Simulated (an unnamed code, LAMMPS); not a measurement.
# A frame of liquid Si from 1770 K, run at 300 K (96 atoms): a short ab initio trajectory, part 2 of 3

How do the atoms of a frame of liquid Si from 1770 K, run at 300 K (96 atoms) move, and what local order do they keep?

unnamed code; Kohn-Sham DFT, PBE, PAW (set soft_2), plane waves.

The cell: 96 Si. The network of bonds at the start is that of the classical potential that made the cell. The cell was made at 1770 K but the dynamics is set to 300 K: the trajectory isn't one at 1770 K. The Brillouin zone is sampled at Γ only, in a cell whose shortest periodic width is 12 Å.

So far. Step 3 (Single point at the start): Neighbours are counted within 3.02 Å (Si-Si).

## Step 4: Dynamics started at 300 K

A Langevin thermostat couples each atom to a heat bath, at the price of damped dynamics. The time step is 2.0 fs.

File input.yaml:

```yaml
crystal:
  lattice:
    - [12.0324, 0.0, 0.0]
    - [0.0, 12.0324, 0.0]
    - [0.0, 0.0, 12.0324]
  atoms:
    [... the 96 atom lines of step 3 ...]
kpoints:
  mp_grid: { grid: [1, 1, 1] }
hamiltonian:
  xc: pbe
scf:
  occupations: { method: gaussian, width: 0.05 }
output:
  forces: true
md:
  timestep: 2.0
  n_steps: 186
  ensemble: nvt_langevin
  temperature: 300
  initial_velocities: maxwell_boltzmann
  seed: 3681
```

On the command line:

```sh
$ dft run input.yaml --threads 4 --pin off --max-ram 8192MiB --backend cpu --events-out ev --progress --plain --runs-dir out
```

Numbers of over 12 decimals in the logs are rounded to 6 here.

Output:

```text
Warning: md: disabling space-group detection — thermal motion breaks the input geometry's symmetry, so no spatial operation reduces the k-mesh or symmetrises the density; time reversal is kept, so that k and −k are solved as one point where they differ and the mesh holds both, and exact exchange and, on two spinor components, a DFT+U term hold to it where the run has them: [...]
[...]
Crystal: 96 atoms, lattice volume = 1742.035 Å³
Basis set: ecut = 420 eV, 34049 PW (Γ), exchange–correlation on 162×162×162 points (8 copies of the dense FFT grid, shifted against one another)
Bands: 288, of which v1, the nominal top of the filled ones, is band 192 counted from 1 (191 counted from 0)
Symmetry: 1 space group operations
k-points: 1
[...]
SCF iter   1: F=—  HF=-60985.682543 eV  |F-HF|=—  |Δ(HF+E_count)|=         —  Δρ=5.10e-3  dr2=1.72e0  ethr=1.77e-3  ⟨swp⟩=6.0  Hψ=1355  notcnv=0  defer=42
[...]
SCF iter   9: F=-60985.464594 eV  HF=-60985.464595 eV  |F-HF|=1.37e-8  |Δ(HF+E_count)|=   1.35e-7  Δρ=9.42e-7  dr2=5.26e-8  ethr=2.50e-11  ⟨swp⟩=4.0  Hψ=872  notcnv=0
SCF 1 converged in 9 iterations: F = -60985.464594 eV  dr2 = 5.26e-8
[...]
md step     0: t =     0.00 fs  T =   296.9 K  F+E_penalty+E_count = -60985.46459449 eV  E_kin = 3.683910 eV  (9 SCF iters)
[... from here on, the SCF cycles and remarks between the steps are left out ...]
md step     1: t =     2.00 fs  T =   286.5 K  F+E_penalty+E_count = -60985.44218022 eV  E_kin = 3.555426 eV  (7 SCF iters)
md step     2: t =     4.00 fs  T =   297.3 K  F+E_penalty+E_count = -60985.56807741 eV  E_kin = 3.689076 eV  (7 SCF iters)
md step     3: t =     6.00 fs  T =   318.8 K  F+E_penalty+E_count = -60985.84737798 eV  E_kin = 3.955909 eV  (7 SCF iters)
md step     4: t =     8.00 fs  T =   349.7 K  F+E_penalty+E_count = -60986.24892607 eV  E_kin = 4.338891 eV  (7 SCF iters)
md step     5: t =    10.00 fs  T =   384.4 K  F+E_penalty+E_count = -60986.73699404 eV  E_kin = 4.769952 eV  (5 SCF iters)
md step     6: t =    12.00 fs  T =   422.5 K  F+E_penalty+E_count = -60987.28081864 eV  E_kin = 5.242708 eV  (5 SCF iters)
md step     7: t =    14.00 fs  T =   463.5 K  F+E_penalty+E_count = -60987.85018003 eV  E_kin = 5.751832 eV  (5 SCF iters)
md step     8: t =    16.00 fs  T =   491.4 K  F+E_penalty+E_count = -60988.40444425 eV  E_kin = 6.098049 eV  (5 SCF iters)
md step     9: t =    18.00 fs  T =   523.6 K  F+E_penalty+E_count = -60988.91997132 eV  E_kin = 6.497415 eV  (5 SCF iters)
md step    10: t =    20.00 fs  T =   559.5 K  F+E_penalty+E_count = -60989.39790576 eV  E_kin = 6.942424 eV  (7 SCF iters)
md step    11: t =    22.00 fs  T =   578.7 K  F+E_penalty+E_count = -60989.83319726 eV  E_kin = 7.180767 eV  (5 SCF iters)
md step    12: t =    24.00 fs  T =   598.7 K  F+E_penalty+E_count = -60990.21755454 eV  E_kin = 7.429458 eV  (5 SCF iters)
md step    13: t =    26.00 fs  T =   613.1 K  F+E_penalty+E_count = -60990.55580018 eV  E_kin = 7.607835 eV  (5 SCF iters)
md step    14: t =    28.00 fs  T =   644.6 K  F+E_penalty+E_count = -60990.84785881 eV  E_kin = 7.998930 eV  (5 SCF iters)
md step    15: t =    30.00 fs  T =   636.3 K  F+E_penalty+E_count = -60991.08089797 eV  E_kin = 7.895626 eV  (5 SCF iters)
md step    16: t =    32.00 fs  T =   636.5 K  F+E_penalty+E_count = -60991.26058163 eV  E_kin = 7.898732 eV  (7 SCF iters)
md step    17: t =    34.00 fs  T =   644.0 K  F+E_penalty+E_count = -60991.38024522 eV  E_kin = 7.991452 eV  (6 SCF iters)
md step    18: t =    36.00 fs  T =   633.9 K  F+E_penalty+E_count = -60991.43058925 eV  E_kin = 7.865764 eV  (6 SCF iters)
md step    19: t =    38.00 fs  T =   617.6 K  F+E_penalty+E_count = -60991.42897241 eV  E_kin = 7.663190 eV  (6 SCF iters)
md step    20: t =    40.00 fs  T =   600.6 K  F+E_penalty+E_count = -60991.38967491 eV  E_kin = 7.452861 eV  (7 SCF iters)
md step    21: t =    42.00 fs  T =   589.4 K  F+E_penalty+E_count = -60991.31847916 eV  E_kin = 7.313388 eV  (5 SCF iters)
md step    22: t =    44.00 fs  T =   568.4 K  F+E_penalty+E_count = -60991.21735743 eV  E_kin = 7.053150 eV  (5 SCF iters)
md step    23: t =    46.00 fs  T =   550.5 K  F+E_penalty+E_count = -60991.09287017 eV  E_kin = 6.831094 eV  (5 SCF iters)
[...]
md step   179: t =   358.00 fs  T =   364.9 K  F+E_penalty+E_count = -61001.21479398 eV  E_kin = 4.527740 eV  (5 SCF iters)
md step   180: t =   360.00 fs  T =   361.6 K  F+E_penalty+E_count = -61001.30887842 eV  E_kin = 4.487015 eV  (6 SCF iters)
md step   181: t =   362.00 fs  T =   374.8 K  F+E_penalty+E_count = -61001.41981206 eV  E_kin = 4.651447 eV  (5 SCF iters)
md step   182: t =   364.00 fs  T =   377.2 K  F+E_penalty+E_count = -61001.53685483 eV  E_kin = 4.680351 eV  (5 SCF iters)
md step   183: t =   366.00 fs  T =   389.4 K  F+E_penalty+E_count = -61001.64633549 eV  E_kin = 4.831491 eV  (5 SCF iters)
md step   184: t =   368.00 fs  T =   399.3 K  F+E_penalty+E_count = -61001.75165385 eV  E_kin = 4.954749 eV  (5 SCF iters)
md step   185: t =   370.00 fs  T =   403.7 K  F+E_penalty+E_count = -61001.84640921 eV  E_kin = 5.009242 eV  (4 SCF iters)
md step   186: t =   372.00 fs  T =   409.1 K  F+E_penalty+E_count = -61001.91960620 eV  E_kin = 5.075922 eV  (6 SCF iters)
NSCF: frozen V_eff on 1 k-points
the band table was solved once a step of the walk had ended and its energy, with any forces and stress, was formed, with the checks that follow a solve (1333 applications of the Hamiltonian). They found nothing against the state; the energy, forces and stress were not computed again (output.eigenvalues in the input reference)
SCF converged after 6 iterations
Free energy (F): -61001.919606 eV
[...]
Internal energy: -61001.885935 eV  (E = F + TS)
E sigma→0 (E₀):  -61001.902771 eV
Entropy (-TS):   -0.033671 eV (-0.351 meV/atom)
Fermi energy:    7.597563 eV
[...]
--- Forces (eV/Å), atoms counted from 1 ---
  atom   1  Si    -0.24412896     0.11052433    -0.80496606
  atom   2  Si    -0.56470988    -0.01138554     0.61641661
  atom   3  Si     0.60660971     0.24724686     0.80201523
  atom   4  Si    -0.56977618     0.13549009    -0.16075739
  atom   5  Si    -0.45752576    -0.66910997     0.39791973
  atom   6  Si     0.69963506    -0.23813445     0.18302901
  atom   7  Si     0.41316989    -0.11673762     0.95658319
  atom   8  Si     0.07063524     0.35694301     0.31434335
  atom   9  Si    -0.75888717    -0.45484975    -0.42533051
  atom  10  Si    -0.57659604    -0.29185547    -0.02598907
  atom  11  Si     1.12049886    -0.71060088    -0.30590403
  atom  12  Si     0.47609313     0.03927189     0.29170766
  atom  13  Si     0.05480717     0.19144988    -0.04527725
  atom  14  Si     0.15260885     0.51258325     0.23340751
[...]
atom  95  Si     0.65100560     0.81641282     0.93561463
  atom  96  Si    -0.19142233    -0.93541106     0.15015708
  max |Σ_I F_I| component: 6.35e-5 eV/Å
--- Band table (eV) ---
[...]
--- MD trajectory: 186 steps, t = 0.0 → 372.0 fs ---
  final state: T = 409.1 K   F+E_penalty+E_count = -61001.91960620 eV   E_kin = 5.075922 eV
```

Elapsed: 41 min, on 4 threads of Arm Neoverse N1, shared host; peak memory 1.9 GiB; 2.7 h of CPU time.

The program notes that it switched symmetry off.

Rows from the run:

```csv
time (fs),T (K),potential (meV/atom)
0.0,297,0.0
24.0,599,-49.5
50.0,513,-56.4
74.0,523,-74.3
100.0,495,-87.1
124.0,401,-93.5
148.0,433,-104.6
174.0,463,-122.9
198.0,401,-125.5
224.0,383,-131.5
248.0,412,-137.0
272.0,426,-142.9
298.0,432,-149.2
322.0,449,-157.3
348.0,386,-161.9
372.0,409,-171.4
```

Mean square displacement from the first frame to the last: Si 0.65 Å².

Table of mean square displacement, Si by time lag:

```csv
time lag (fs),"mean square displacement, Si (Å²)"
2.0,1.6e-4
8.0,0.00246
16.0,0.00940
24.0,0.0198
32.0,0.0323
40.0,0.0456
48.0,0.0589
54.0,0.0685
62.0,0.0808
70.0,0.0927
78.0,0.105
86.0,0.117
94.0,0.130
100.0,0.140
108.0,0.154
116.0,0.168
124.0,0.183
132.0,0.198
140.0,0.213
146.0,0.224
154.0,0.239
162.0,0.254
170.0,0.269
178.0,0.284
186.0,0.299
```

Over the second half of 372 fs the temperature averages 410 K with swings of 26 K r.m.s. The atoms reach a mean square displacement of 0.65 Å² at the end; the farthest move is 1.86 Å. The mean temperature of 410 K lies well off the 300 K of the input, so the thermostat hasn't yet brought the run to equilibrium. The count of bonds goes from 267 in the first frame to 239 in the last, by one set of cutoffs: 70 pairs passed out of them and 42 came within. The run spans 0.37 ps, too short for its means to be equilibrium values.

## Step 5: Structure statistics late in the run

The g(r) is a mean over the second half; what follows it is taken at the last frame.

Bonds before and after, by the cutoffs listed below:

```csv
pair,bonds before,bonds after,mean before (Å),mean after (Å),spread before (Å),spread after (Å)
Si-Si,267,239,2.560,2.484,0.194,0.162
```

Density 2.57 g/cm³, 18.15 Å³ an atom.

Mean of 15 frames. Pair distribution function in bins of 0.2 Å:

```csv
r (Å),total
2.20,0.34
2.40,3.40
2.60,1.46
2.80,0.62
3.00,0.55
3.20,0.67
3.40,0.95
3.60,1.31
3.80,1.33
4.00,1.33
4.20,1.07
4.40,0.90
4.60,0.77
4.80,0.75
5.00,0.82
5.20,0.99
5.40,1.06
5.60,1.11
5.80,1.17
```

Bonds by pair of elements; cutoffs follow the first minimum of g(r), held within bounds set by covalent radii, and pairs that aren't listed don't count as bonded:

```csv
pair A-B,cutoff (Å),bonds,mean length (Å),spread (Å),shortest (Å),B about A,A about B
Si-Si,2.93,239,2.48,0.162,2.25,4.98,4.98
```

How many atoms have how many bonded neighbours:

```csv
element,mean,4,5,6,7,9
Si,4.98,34,40,14,7,1
```

Bond length by coordination (bonds to H left out):

```csv
element,coordination,atoms,mean bond length (Å)
Si,4,34,2.41
Si,5,40,2.48
Si,6,14,2.54
Si,7,7,2.61
Si,9,1,2.60
```

The first maximum of g(r) stands at about 2.4 Å. By these cutoffs 42 % of Si atoms have 5 bonded neighbours. Bonds at Si atoms with 4 neighbours average 2.41 Å, against 2.61 Å at those with 7.

(Part 2 of 3 ends here.)

[Logs are printed without paths, hosts, clocks, repeated set-up lines and the standing remarks that a program may print on its own settings, such as how far it seeks lower states.]

[Hosts, paths, dates, database ids (printed as entryN), source tags and the programs' standing remarks are cut or masked in the printed files.]
